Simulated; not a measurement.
# NaVSe3 (model cell, started as cubic perovskite with V in the octahedra), mode at Γ of 143.7i cm⁻¹, pattern of space group no. 38: energy from the parent against largest atomic shift, fitted and tested on a withheld row

System: NaVSe3 (model cell, started as cubic perovskite with V in the octahedra), mode at Γ of 143.7i cm⁻¹, pattern of space group no. 38, 1 Na, 1 V and 3 Se in the cell. Cell as run: a = 4.899, b = 4.899, c = 4.899 Å, angles 90.0, 90.0, 90.0°, 5 atoms. From the study “NaVSe3 (model cell, started as cubic perovskite with V in the octahedra): following an unstable mode”.

Method: DFT PBE, scalar-relativistic, plane waves, PAW. Settings shared by all rows: cutoff 420 eV, 6×6×6 k-mesh, Methfessel-Paxton occupations, smearing width 0.15 eV. Each path keeps the symmetry of its pattern, so a lower phase may lie along a pattern not tried. The phonon runs are without spin polarisation, although V often carries a moment. The volume moved by more than a tenth on the k mesh of the start, so the energy gain is rough. A phonon run warned that its eigensolver left some bands unconverged in a pass. The starting cell was built on a prototype and not taken from a measurement, so the phase need not exist.

The table, with one value held back:

| largest atomic shift (Å) | energy from the parent (meV/atom) |
| --- | --- |
| 0 | 0.00 |
| 0.04 | -0.79 |
| 0.08 | -3.19 |
| 0.14 | -10.10 |
| 0.22 | -25.72 |
| 0.32 | ? |
| 0.45 | -45.05 |
| 0.6 | 1.66 |

Q: Fit the rows given and predict the energy from the parent at largest atomic shift = 0.32 Å.

**Law.** Measured from the parent, where it is zero, the energy is expanded in even powers of the amplitude, as for a mode whose two signs are alike. In symbols, E = c2 u² + c4 u⁴ + c6 u⁶, with energy from the parent in meV/atom.

**Fit.** Least squares on 6 rows gives c2 = -621.356, c4 = 2263.27 and c6 = -1456.67.

| largest atomic shift (Å) | computed | fit | computed − fit |
| --- | --- | --- | --- |
| 0.04 | -0.79 | -0.988 | 0.198 |
| 0.08 | -3.19 | -3.884 | 0.694 |
| 0.14 | -10.10 | -11.320 | 1.220 |
| 0.22 | -25.72 | -24.937 | -0.783 |
| 0.45 | -45.05 | -45.112 | 0.062 |
| 0.6 | 1.66 | 1.669 | -0.009 |

The quadratic term is negative, so the parent is unstable along this mode; the fit's minimum lies at u = 0.404 Å, 47.5 meV/atom down.

**Prediction.** At largest atomic shift = 0.32 Å the law predicts -41.459 meV/atom. The computed value is -44.04 meV/atom, 2.581 below the prediction (6.2 % of it). The row lies between fitted rows, so this is an interpolation. The miss is 3.9 times the rms residual of the fit, 0.662.

Wall times in the study that this comes from, which may hold more runs than are used here (PBE, NaVSe3, cutoff 420 eV), all on 8 threads of Arm Neoverse N1, shared host:

| run | atoms | k-mesh | q-mesh | runs | wall time |
| --- | --- | --- | --- | --- | --- |
| SCF | 5 | 4×4×4 | – | 1 | 2.9 s |
| cell relaxation | 5 | 6×6×6 | – | 4 | 11 s to 3.2 min each |
| DFPT phonons | 5 | 6×6×6 | 2×2×2 | 1 | 6.6 min |
| SCF | 10 | 6×6×6 | – | 14 | 5 to 16 s each |
| cell relaxation | 10 | 6×6×6 | – | 4 | 51 s to 2.3 min each |
| DFPT phonons | 10 | 6×6×6 | – | 3 | 19 to 30 min each |
| SCF | 5 | 6×6×6 | – | 26 | 1.8 to 12 s each |
| DFPT phonons | 5 | 6×6×6 | – | 2 | 91 s to 1.7 min each |

[Hosts, paths, dates, database ids (printed as entryN), source tags and the programs' standing remarks are cut or masked in the printed files.]
